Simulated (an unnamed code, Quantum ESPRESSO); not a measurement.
# Screening and band shifts of 1T-SnF2, 2 layers, AA' stacking, part 3 of 6

Aim: how 1T-SnF2, 2 layers, AA' stacking screens a field along its normal, and what the field does to its bands.

Quantum ESPRESSO 7.5; plane-wave DFT, PBE, GBRV ultrasoft pseudopotentials; geometry and cross-check by the unnamed code with PAW datasets.

So far. Step 3 (SCF with pw.x: no field): The run needed 12 iterations to bring the estimated error under 1e-09 Ry; the largest force on any atom, held or free, is 0.07 eV/Å. Step 4 (Electrostatic potential): The vacuum is flat to 0.1 meV/Å, so its level is well defined. Inside the slab the curve depends on the local part of the pseudopotentials; only the vacuum level has a meaning of its own.

## 5. Bands along a path: no field

The density is frozen and the levels are solved along a path.

File f0.bands.in:

```
&control
  prefix = 'f0.bands'
  outdir = './out'
  pseudo_dir = './pseudo'
  calculation = 'bands'
  tefield = .true.
  dipfield = .true.
/
&system
  ibrav = 0
  nat = 6
  ntyp = 2
  ecutwfc = 40
  ecutrho = 200
  occupations = 'smearing'
  smearing = 'fd'
  degauss = 0.004
  edir = 3
  emaxpos = 0.97
  eopreg = 0.04
  eamp = 0.0
  nbnd = 34
/
&electrons
  conv_thr = 1e-07
  mixing_beta = 0.4
  electron_maxstep = 120
  mixing_mode = 'local-TF'
/
ATOMIC_SPECIES
  F   18.9984  f_pbe_v1.4.uspp.F.UPF
  Sn  118.7100  sn_pbe_v1.4.uspp.F.UPF
CELL_PARAMETERS angstrom
  3.94996046921030 -0.00000000000000 0.00000000000000
  -1.97498023460515 3.42076611028042 -0.00000000000000
  0.00000000000000 -0.00000000000000 24.84992745760000
ATOMIC_POSITIONS crystal
  F   0.666666666667 0.333333333333 0.391501855852
  Sn  0.000000000000 -0.000000000000 0.428617760411
  F   0.333333333333 0.666666666667 0.465642190270
  F   0.666666666667 0.333333333333 0.533276649074
  Sn  0.333333333333 0.666666666667 0.573087713644
  F   -0.000000000000 0.000000000000 0.607873830748
K_POINTS crystal_b
4
  0.0000000000 0.0000000000 0.0000000000 14
  0.5000000000 0.0000000000 0.0000000000 14
  0.3333333333 0.3333333333 0.0000000000 14
  0.0000000000 0.0000000000 0.0000000000 1
```

Started as:

```console
$ cp -r out/f0.save out/f0.bands.save
$ cp out/f0.xml out/f0.bands.xml
$ OMP_NUM_THREADS=1 mpirun -n 4 pw.x -nk 4 -in f0.bands.in > f0.bands.out
```

Output:

```text
[banner, memory and clock lines left out]
Program PWSCF v.7.5 starts

          URL

     Presently no symmetry can be used with electric field

     Atomic positions and unit cell read from directory:
     ./out/f0.bands.save/

     G-vector sticks info

     bravais-lattice index     =            0
     lattice parameter (alat)  =       7.4643  a.u.
     unit-cell volume          =    2265.8850 (a.u.)^3
     number of atoms/cell      =            6
     number of atomic types    =            2
     number of electrons       =        56.00
     number of Kohn-Sham states=           34
     kinetic-energy cutoff     =      40.0000  Ry
     charge density cutoff     =     200.0000  Ry
     Exchange-correlation=  SLA  PW   PBX  PBC
                           (   1   4   3   4   0   0   0)

     celldm(1)=   7.464343  celldm(2)=   0.000000  celldm(3)=   0.000000
     celldm(4)=   0.000000  celldm(5)=   0.000000  celldm(6)=   0.000000

     crystal axes: (cart. coord. in units of alat)
               a(1) = (   1.000000  -0.000000   0.000000 )
               a(2) = (  -0.500000   0.866025  -0.000000 )
               a(3) = (   0.000000  -0.000000   6.291184 )

     reciprocal axes: (cart. coord. in units 2 pi/alat)
               b(1) = (  1.000000  0.577350  0.000000 )
               b(2) = (  0.000000  1.154701  0.000000 )
               b(3) = (  0.000000  0.000000  0.158953 )

     PseudoPot. # 1 for F  read from file:
     ./pseudo/f_pbe_v1.4.uspp.F.UPF
     Pseudo is Ultrasoft, Zval =  7.0
     Generated by new atomic code, or converted to UPF format
     Using radial grid of  799 points,  4 beta functions with:
                l(1) =   0
                l(2) =   0
                l(3) =   1
                l(4) =   1
     Q(r) pseudized with  8 coefficients,  rinner =    0.950   0.950   0.950

     PseudoPot. # 2 for Sn read from file:
     ./pseudo/sn_pbe_v1.4.uspp.F.UPF
     Pseudo is Ultrasoft + core correction, Zval = 14.0
     Generated by new atomic code, or converted to UPF format
     Using radial grid of  891 points,  6 beta functions with:
                l(1) =   0
                l(2) =   0
                l(3) =   1
                l(4) =   1
                l(5) =   2
                l(6) =   2
     Q(r) pseudized with  8 coefficients,  rinner =    1.350   1.350   1.350
                                                       1.350   1.350

     atomic species   valence    mass     pseudopotential
     F                 7.00    18.99840     F ( 1.00)
     Sn               14.00   118.71000     Sn( 1.00)

     No symmetry found

   Cartesian axes

     site n.     atom                  positions (alat units)
         1        F      tau(   1) = (   0.5000000   0.2886751   2.4630101  )
         2        Sn     tau(   2) = (   0.0000000  -0.0000000   2.6965131  )
         3        F      tau(   3) = (  -0.0000000   0.5773503   2.9294406  )
         4        F      tau(   4) = (   0.5000000   0.2886751   3.3549414  )
         5        Sn     tau(   5) = (  -0.0000000   0.5773503   3.6054002  )
         6        F      tau(   6) = (   0.0000000   0.0000000   3.8242460  )

     number of k points=    43  Fermi-Dirac smearing, width (Ry)=  0.0040
                       cart. coord. in units 2pi/alat
        k(    1) = (   0.0000000   0.0000000   0.0000000), wk =   0.0465116
        k(    2) = (   0.0357143   0.0206197   0.0000000), wk =   0.0465116
        k(    3) = (   0.0714286   0.0412393   0.0000000), wk =   0.0465116
        k(    4) = (   0.1071429   0.0618590   0.0000000), wk =   0.0465116
        k(    5) = (   0.1428571   0.0824786   0.0000000), wk =   0.0465116
        k(    6) = (   0.1785714   0.1030983   0.0000000), wk =   0.0465116
        k(    7) = (   0.2142857   0.1237179   0.0000000), wk =   0.0465116
        k(    8) = (   0.2500000   0.1443376   0.0000000), wk =   0.0465116
        k(    9) = (   0.2857143   0.1649572   0.0000000), wk =   0.0465116
        k(   10) = (   0.3214286   0.1855769   0.0000000), wk =   0.0465116
        k(   11) = (   0.3571429   0.2061965   0.0000000), wk =   0.0465116
        k(   12) = (   0.3928571   0.2268162   0.0000000), wk =   0.0465116
        k(   13) = (   0.4285714   0.2474358   0.0000000), wk =   0.0465116
        k(   14) = (   0.4642857   0.2680555   0.0000000), wk =   0.0465116
        k(   15) = (   0.5000000   0.2886751   0.0000000), wk =   0.0465116
        k(   16) = (   0.4880952   0.3092948   0.0000000), wk =   0.0465116
        k(   17) = (   0.4761905   0.3299144   0.0000000), wk =   0.0465116
        k(   18) = (   0.4642857   0.3505341   0.0000000), wk =   0.0465116
        k(   19) = (   0.4523810   0.3711537   0.0000000), wk =   0.0465116
        k(   20) = (   0.4404762   0.3917734   0.0000000), wk =   0.0465116
        k(   21) = (   0.4285714   0.4123930   0.0000000), wk =   0.0465116
        k(   22) = (   0.4166667   0.4330127   0.0000000), wk =   0.0465116
        k(   23) = (   0.4047619   0.4536324   0.0000000), wk =   0.0465116
        k(   24) = (   0.3928571   0.4742520   0.0000000), wk =   0.0465116
        k(   25) = (   0.3809524   0.4948717   0.0000000), wk =   0.0465116
        k(   26) = (   0.3690476   0.5154913   0.0000000), wk =   0.0465116
        k(   27) = (   0.3571429   0.5361110   0.0000000), wk =   0.0465116
        k(   28) = (   0.3452381   0.5567306   0.0000000), wk =   0.0465116
        k(   29) = (   0.3333333   0.5773503   0.0000000), wk =   0.0465116
        k(   30) = (   0.3095238   0.5361110   0.0000000), wk =   0.0465116
        k(   31) = (   0.2857143   0.4948717   0.0000000), wk =   0.0465116
        k(   32) = (   0.2619048   0.4536324   0.0000000), wk =   0.0465116
        k(   33) = (   0.2380952   0.4123930   0.0000000), wk =   0.0465116
        k(   34) = (   0.2142857   0.3711537   0.0000000), wk =   0.0465116
        k(   35) = (   0.1904762   0.3299144   0.0000000), wk =   0.0465116
        k(   36) = (   0.1666667   0.2886751   0.0000000), wk =   0.0465116
        k(   37) = (   0.1428571   0.2474358   0.0000000), wk =   0.0465116
        k(   38) = (   0.1190476   0.2061965   0.0000000), wk =   0.0465116
        k(   39) = (   0.0952381   0.1649572   0.0000000), wk =   0.0465116
        k(   40) = (   0.0714286   0.1237179   0.0000000), wk =   0.0465116
        k(   41) = (   0.0476190   0.0824786   0.0000000), wk =   0.0465116
        k(   42) = (   0.0238095   0.0412393   0.0000000), wk =   0.0465116
        k(   43) = (   0.0000000   0.0000000   0.0000000), wk =   0.0465116

     Dense  grid:   108151 G-vectors     FFT dimensions: (  36,  36, 216)

     Smooth grid:    77241 G-vectors     FFT dimensions: (  32,  32, 192)

[...]
-25.0553 -24.6875 -24.2204 -24.1486 -23.3145 -23.2794 -23.2771 -23.1614
   -22.9987 -22.5845 -22.5722 -22.5694 -22.4651 -22.2990  -9.4372  -8.8998
    -7.4236  -7.3363  -6.7705  -6.6751  -6.2896  -5.9746  -5.6841  -5.4143
    -5.0996  -5.0374  -3.0806  -2.3588   1.0357   1.5885   2.4253   2.7202
     3.4050   3.8573

          k = 0.3929 0.4743 0.0000 (  9648 PWs)   bands (ev):

   -25.0548 -24.6898 -24.2159 -24.1554 -23.3142 -23.2788 -23.2767 -23.1479
   -23.0089 -22.5833 -22.5722 -22.5698 -22.4513 -22.3092  -9.4458  -8.9051
    -7.4336  -7.3291  -6.7896  -6.6773  -6.2940  -6.0164  -5.6713  -5.4209
    -5.0861  -5.0320  -3.0604  -2.3359   1.1181   1.6794   2.4877   2.6938
     3.2926   3.7047

          k = 0.3810 0.4949 0.0000 (  9644 PWs)   bands (ev):

   -25.0543 -24.6917 -24.2115 -24.1617 -23.3139 -23.2784 -23.2763 -23.1339
   -23.0197 -22.5821 -22.5726 -22.5701 -22.4372 -22.3200  -9.4541  -8.9102
    -7.4413  -7.3217  -6.8169  -6.6728  -6.2900  -6.0608  -5.6594  -5.4254
    -5.0744  -5.0280  -3.0415  -2.3146   1.1924   1.7736   2.5569   2.6609
     3.1947   3.5537

          k = 0.3690 0.5155 0.0000 (  9642 PWs)   bands (ev):

   -25.0540 -24.6932 -24.2076 -24.1672 -23.3137 -23.2782 -23.2761 -23.1199
   -23.0308 -22.5808 -22.5731 -22.5704 -22.4232 -22.3310  -9.4615  -8.9149
    -7.4466  -7.3151  -6.8448  -6.6664  -6.2790  -6.1044  -5.6493  -5.4284
    -5.0646  -5.0256  -3.0251  -2.2963   1.2537   1.8689   2.5709   2.6826
     3.1165   3.4071

          k = 0.3571 0.5361 0.0000 (  9630 PWs)   bands (ev):

   -25.0538 -24.6942 -24.2046 -24.1715 -23.3136 -23.2781 -23.2759 -23.1067
   -23.0417 -22.5797 -22.5737 -22.5707 -22.4103 -22.3416  -9.4675  -8.9189
    -7.4494  -7.3103  -6.8680  -6.6609  -6.2634  -6.1440  -5.6417  -5.4302
    -5.0570  -5.0246  -3.0120  -2.2818   1.2986   1.9600   2.5148   2.7780
     3.0589   3.2677

          k = 0.3452 0.5567 0.0000 (  9628 PWs)   bands (ev):

   -25.0537 -24.6948 -24.2028 -24.1741 -23.3135 -23.2780 -23.2759 -23.0959
   -23.0509 -22.5788 -22.5742 -22.5709 -22.4001 -22.3502  -9.4715  -8.9216
    -7.4502  -7.3080  -6.8830  -6.6573  -6.2466  -6.1754  -5.6370  -5.4313
    -5.0520  -5.0245  -3.0035  -2.2725   1.3255   2.0332   2.4585   2.8905
     3.0191   3.1393

          k = 0.3333 0.5774 0.0000 (  9636 PWs)   bands (ev):

   -25.0537 -24.6950 -24.2022 -24.1749 -23.3135 -23.2780 -23.2759 -23.0913
   -23.0550 -22.5785 -22.5744 -22.5711 -22.3959 -22.3539  -9.4730  -8.9226
    -7.4502  -7.3076  -6.8881  -6.6561  -6.2377  -6.1892  -5.6355  -5.4316
    -5.0502  -5.0247  -3.0005  -2.2691   1.3343   2.0631   2.4346   2.9910
     2.9948   3.0447

          k = 0.3095 0.5361 0.0000 (  9640 PWs)   bands (ev):

   -25.0537 -24.6944 -24.2028 -24.1732 -23.3135 -23.2781 -23.2758 -23.1051
   -23.0436 -22.5795 -22.5743 -22.5702 -22.4088 -22.3434  -9.4662  -8.9174
    -7.4534  -7.3042  -6.8699  -6.6589  -6.2516  -6.1574  -5.6414  -5.4307
    -5.0570  -5.0239  -3.0144  -2.2841   1.3018   1.9736   2.4807   2.8475
     2.9941   3.2759

          k = 0.2857 0.4949 0.0000 (  9612 PWs)   bands (ev):

   -25.0534 -24.6928 -24.2016 -24.1714 -23.3136 -23.2785 -23.2756 -23.1277
   -23.0290 -22.5811 -22.5748 -22.5681 -22.4309 -22.3293  -9.4438  -8.8984
    -7.4644  -7.2849  -6.8269  -6.6570  -6.2502  -6.1139  -5.6571  -5.4290
    -5.0737  -5.0239  -3.0600  -2.3324   1.2131   1.8310   2.4469   2.7836
     3.0940   3.5298

          k = 0.2619 0.4536 0.0000 (  9630 PWs)   bands (ev):

   -25.0530 -24.6904 -24.1973 -24.1707 -23.3134 -23.2789 -23.2754 -23.1500
   -23.0208 -22.5827 -22.5754 -22.5656 -22.4530 -22.3213  -9.4032  -8.8614
    -7.4730  -7.2512  -6.7773  -6.6319  -6.2305  -6.0788  -5.6785  -5.4282
    -5.0960  -5.0266  -3.1412  -2.4174   1.0835   1.7130   2.3440   2.7601
     3.2638   3.7616

          k = 0.2381 0.4124 0.0000 (  9643 PWs)   bands (ev):

   -25.0527 -24.6870 -24.1948 -24.1664 -23.3125 -23.2792 -23.2754 -23.1703
   -23.0211 -22.5838 -22.5758 -22.5632 -22.4731 -22.3216  -9.3435  -8.8027
    -7.4665  -7.2103  -6.7281  -6.5784  -6.2018  -6.0576  -5.7013  -5.4290
    -5.1229  -5.0313  -3.2589  -2.5389   0.9287   1.6338   2.2469   2.7501
     3.4318   3.9567

          k = 0.2143 0.3712 0.0000 (  9657 PWs)   bands (ev):

   -25.0534 -24.6815 -24.2015 -24.1510 -23.3108 -23.2793 -23.2755 -23.1879
   -23.0304 -22.5842 -22.5759 -22.5610 -22.4907 -22.3308  -9.2645  -8.7200
    -7.4383  -7.1648  -6.6740  -6.5094  -6.1707  -6.0520  -5.7228  -5.4322
    -5.1546  -5.0368  -3.4118  -2.6930   0.7616   1.5857   2.1828   2.7609
     3.5642   4.1051

          k = 0.1905 0.3299 0.0000 (  9683 PWs)   bands (ev):

   -25.0563 -24.6728 -24.2151 -24.1268 -23.3081 -23.2793 -23.2758 -23.2029
   -23.0484 -22.5839 -22.5757 -22.5588 -22.5056 -22.3488  -9.1678  -8.6125
    -7.3864  -7.1133  -6.6127  -6.4383  -6.1414  -6.0595  -5.7427  -5.4385
    -5.1926  -5.0422  -3.5961  -2.8719   0.5908   1.5452   2.1768   2.7997
     3.6482   4.1973

          k = 0.1667 0.2887 0.0000 (  9685 PWs)   bands (ev):

   -25.0619 -24.6599 -24.2326 -24.0967 -23.3044 -23.2791 -23.2761 -23.2153
   -23.0740 -22.5828 -22.5752 -22.5566 -22.5180 -22.3743  -9.0558  -8.4811
    -7.3118  -7.0544  -6.5477  -6.3730  -6.1152  -6.0748  -5.7628  -5.4490
    -5.2379  -5.0478  -3.8065  -3.0647   0.4224   1.4895   2.2480   2.8715
     3.6826   4.0148

          k = 0.1429 0.2474 0.0000 (  9711 PWs)   bands (ev):

   -25.0706 -24.6424 -24.2519 -24.0627 -23.3001 -23.2790 -23.2762 -23.2255
   -23.1055 -22.5814 -22.5745 -22.5544 -22.5280 -22.4057  -8.9325  -8.3288
    -7.2177  -6.9886  -6.4839  -6.3181  -6.0925  -6.0908  -5.7857  -5.4650
    -5.2906  -5.0563  -4.0363  -3.2587   0.2610   1.4158   2.3913   2.9779
     3.6737   3.7609

          k = 0.1190 0.2062 0.0000 (  9727 PWs)   bands (ev):

   -25.0815 -24.6213 -24.2713 -24.0268 -23.2956 -23.2790 -23.2759 -23.2336
   -23.1405 -22.5800 -22.5738 -22.5522 -22.5358 -22.4406  -8.8031  -8.1613
    -7.1092  -6.9181  -6.4275  -6.2753  -6.1064  -6.0659  -5.8125  -5.4873
    -5.3495  -5.0722  -4.2758  -3.4411   0.1111   1.3343   2.5840   3.1132
     3.5495   3.6355

          k = 0.0952 0.1650 0.0000 (  9725 PWs)   bands (ev):

   -25.0935 -24.5984 -24.2893 -23.9914 -23.2919 -23.2791 -23.2753 -23.2400
   -23.1759 -22.5787 -22.5732 -22.5511 -22.5407 -22.4759  -8.6749  -7.9876
    -6.9927  -6.8450  -6.3854  -6.2457  -6.1195  -6.0311  -5.8397  -5.5161
    -5.4129  -5.1019  -4.5108  -3.6006  -0.0225   1.2552   2.7965   3.2291
     3.4303   3.5797

          k = 0.0714 0.1237 0.0000 (  9723 PWs)   bands (ev):

   -25.1049 -24.5766 -24.3042 -23.9592 -23.2896 -23.2798 -23.2739 -23.2447
   -23.2079 -22.5779 -22.5729 -22.5524 -22.5422 -22.5076  -8.5569  -7.8212
    -6.8753  -6.7712  -6.3612  -6.2320  -6.1430  -5.9771  -5.8557  -5.5517
    -5.4800  -5.1527  -4.7187  -3.7289  -0.1342   1.1862   2.9809   3.2033
     3.5012   3.5436

          k = 0.0476 0.0825 0.0000 (  9715 PWs)   bands (ev):

   -25.1142 -24.5586 -24.3152 -23.9332 -23.2884 -23.2821 -23.2722 -23.2480
   -23.2325 -22.5773 -22.5734 -22.5547 -22.5445 -22.5297  -8.4602  -7.6805
    -6.7636  -6.7007  -6.3517  -6.2343  -6.1875  -5.9033  -5.8467  -5.5951
    -5.5529  -5.2256  -4.8712  -3.8213  -0.2189   1.1328   3.0167   3.2630
     3.4648   3.5536

          k = 0.0238 0.0412 0.0000 (  9691 PWs)   bands (ev):

   -25.1202 -24.5467 -24.3218 -23.9162 -23.2880 -23.2858 -23.2707 -23.2499
   -23.2464 -22.5770 -22.5754 -22.5565 -22.5533 -22.5349  -8.3960  -7.5854
    -6.6680  -6.6453  -6.3553  -6.2466  -6.2369  -5.8231  -5.8103  -5.6469
    -5.6324  -5.2958  -4.9555  -3.8764  -0.2718   1.0991   2.9777   3.3732
     3.4318   3.4899

          k = 0.0000 0.0000 0.0000 (  9713 PWs)   bands (ev):

   -25.1224 -24.5426 -24.3239 -23.9103 -23.2879 -23.2879 -23.2701 -23.2505
   -23.2505 -22.5769 -22.5769 -22.5571 -22.5571 -22.5351  -8.3735  -7.5518
    -6.6235  -6.6235  -6.3649  -6.2557  -6.2557  -5.7732  -5.7732  -5.6859
    -5.6859  -5.3240  -4.9816  -3.8946  -0.2899   1.0875   2.9611   3.4201
     3.4201   3.4656

     XML data file, pseudopotentials, collected wavefunctions

[key lines of the parts left out:]
Dipole field         -0.0004 Ry au,
```

Hardware: 4 MPI ranks of Arm Neoverse V1, shared host.

This step gave:

| Property | Result |
| --- | --- |
| conduction bottom, on the run's zero | -0.2899 eV |

Band numbers count within the set of bands kept for display. The electronic bands at the labelled points (eV, zero at the highest filled level of the SCF mesh; v1 is the highest filled band, c1 the lowest empty one):

| point | v4 | v3 | v2 | v1 | c1 | c2 | c3 | c4 |
| --- | --- | --- | --- | --- | --- | --- | --- | --- |
| Γ | -3.42 | -3.05 | -2.71 | -1.63 | 1.98 | 3.36 | 5.23 | 5.69 |
| halfway | -3.09 | -2.79 | -1.76 | -0.98 | 2.51 | 3.65 | 4.64 | 5.21 |
| M | -2.97 | -2.82 | -0.92 | -0.21 | 2.86 | 3.44 | 4.51 | 5.03 |
| halfway | -2.85 | -2.77 | -0.83 | -0.11 | 3.22 | 3.77 | 4.64 | 5.01 |
| K | -2.78 | -2.76 | -0.73 | 0.00 | 3.60 | 4.33 | 4.70 | 5.26 |
| halfway | -2.97 | -2.78 | -1.54 | -0.80 | 2.69 | 3.76 | 4.52 | 5.14 |
| Γ | -3.42 | -3.05 | -2.71 | -1.63 | 1.98 | 3.36 | 5.23 | 5.69 |

Along this path the valence top lies at K and the conduction bottom at Γ.

## 6. Self-consistent run: field 0.1 V/Å

eamp is the field in Hartree atomic units (1 a.u. = 51.42 V/Å). With dipfield on, it is the field in the vacuum beside an isolated sheet. The run starts from the density of the one before.

File f1.in:

```
&control
  prefix = 'f1'
  outdir = './out'
  pseudo_dir = './pseudo'
  calculation = 'scf'
  tprnfor = .true.
  tefield = .true.
  dipfield = .true.
/
&system
  ibrav = 0
  nat = 6
  ntyp = 2
  ecutwfc = 40
  ecutrho = 200
  occupations = 'smearing'
  smearing = 'fd'
  degauss = 0.004
  edir = 3
  emaxpos = 0.97
  eopreg = 0.04
  eamp = 0.00194469
/
&electrons
  conv_thr = 1e-09
  mixing_beta = 0.4
  electron_maxstep = 120
  mixing_mode = 'plain'
  startingpot = 'file'
/
ATOMIC_SPECIES
  F   18.9984  f_pbe_v1.4.uspp.F.UPF
  Sn  118.7100  sn_pbe_v1.4.uspp.F.UPF
CELL_PARAMETERS angstrom
  3.94996046921030 -0.00000000000000 0.00000000000000
  -1.97498023460515 3.42076611028042 -0.00000000000000
  0.00000000000000 -0.00000000000000 24.84992745760000
ATOMIC_POSITIONS crystal
  F   0.666666666667 0.333333333333 0.391501855852
  Sn  0.000000000000 -0.000000000000 0.428617760411
  F   0.333333333333 0.666666666667 0.465642190270
  F   0.666666666667 0.333333333333 0.533276649074
  Sn  0.333333333333 0.666666666667 0.573087713644
  F   -0.000000000000 0.000000000000 0.607873830748
K_POINTS automatic
  12 12 1 0 0 0
```

Started as:

```console
$ cp -r out/f0.save out/f1.save
$ OMP_NUM_THREADS=1 mpirun -n 4 pw.x -nk 4 -in f1.in > f1.out
```

Output:

```text
[banner, memory and clock lines left out]
Program PWSCF v.7.5 starts
[...]
number of electrons       =        56.00
     number of Kohn-Sham states=           34
     kinetic-energy cutoff     =      40.0000  Ry
     charge density cutoff     =     200.0000  Ry
[...]
number of k points=    74  Fermi-Dirac smearing, width (Ry)=  0.0040
[...]
Dense  grid:   108151 G-vectors     FFT dimensions: (  36,  36, 216)
[...]
The initial density is read from file :
[...]
negative rho (up, down):  3.586E-04 0.000E+00
[...]
Starting wfcs are   34 randomized atomic wfcs
[...]
negative rho (up, down):  3.582E-04 0.000E+00
[...]
estimated scf accuracy    <       0.00234307 Ry
[...]
negative rho (up, down):  3.582E-04 0.000E+00
[...]
estimated scf accuracy    <       0.00214234 Ry
[...]
negative rho (up, down):  3.583E-04 0.000E+00
[...]
estimated scf accuracy    <       0.00000565 Ry
[...]
negative rho (up, down):  3.584E-04 0.000E+00
[...]
estimated scf accuracy    <       0.00000086 Ry
[...]
negative rho (up, down):  3.585E-04 0.000E+00
[...]
estimated scf accuracy    <       0.00000024 Ry
[...]
negative rho (up, down):  3.586E-04 0.000E+00
[...]
estimated scf accuracy    <       0.00000003 Ry
[...]
negative rho (up, down):  3.586E-04 0.000E+00
[...]
estimated scf accuracy    <          2.2E-09 Ry
[...]
negative rho (up, down):  3.586E-04 0.000E+00
[...]
Computed dipole along edir(3) :
        Dipole               -0.0027 Ry au,         -0.0070 Debye
        Dipole field         -0.0000 Ry au,
        E field amplitude [Ha a.u.]:  1.9447E-03
        Potential amp.        0.1767 Ry
        Total length         45.0812 bohr
[...]
the Fermi energy is    -1.2282 ev
!    total energy              =    -513.24164716 Ry
     estimated scf accuracy    <          9.7E-10 Ry
     smearing contrib. (-TS)   =      -0.00000000 Ry
     internal energy E=F+TS    =    -513.24164716 Ry
[...]
one-electron contribution =   -3616.16149517 Ry
     hartree contribution      =    1828.44353767 Ry
     xc contribution           =    -123.31927986 Ry
     ewald contribution        =    1397.79557949 Ry
     electric field correction =       0.00001071 Ry
     convergence has been achieved in   8 iterations
     negative rho (up, down):  3.586E-04 0.000E+00
[...]
Total force =     0.005923     Total SCF correction =     0.000214
[...]
```

Read from the output:

```
free energy                          : -6983.0083 eV
Fermi energy                         : -1.228 eV
dipole along the normal              : -0.001457 e·Å
valence top, on the run's zero       : -2.199 eV
conduction bottom, on the run's zero : -0.3128 eV
gap by band count                    : 1.886 eV
```

The dipole goes from -0.0408 to -0.0015 e Å, 0.3935 e Å per V/Å.

[end of part 3 of 6]

[Logs are printed without paths, hosts, clocks, repeated set-up lines and the standing remarks that a program may print on its own settings, such as how far it seeks lower states.]

[Hosts, paths, dates, database ids (printed as entryN), source tags and the programs' standing remarks are cut or masked in the printed files.]

[Maps of the electrostatic potential energy from the unnamed code leave out the sawtooth potential of an applied field or a dipole correction, so their vacuum need not be flat; planar profiles and work functions include it.]
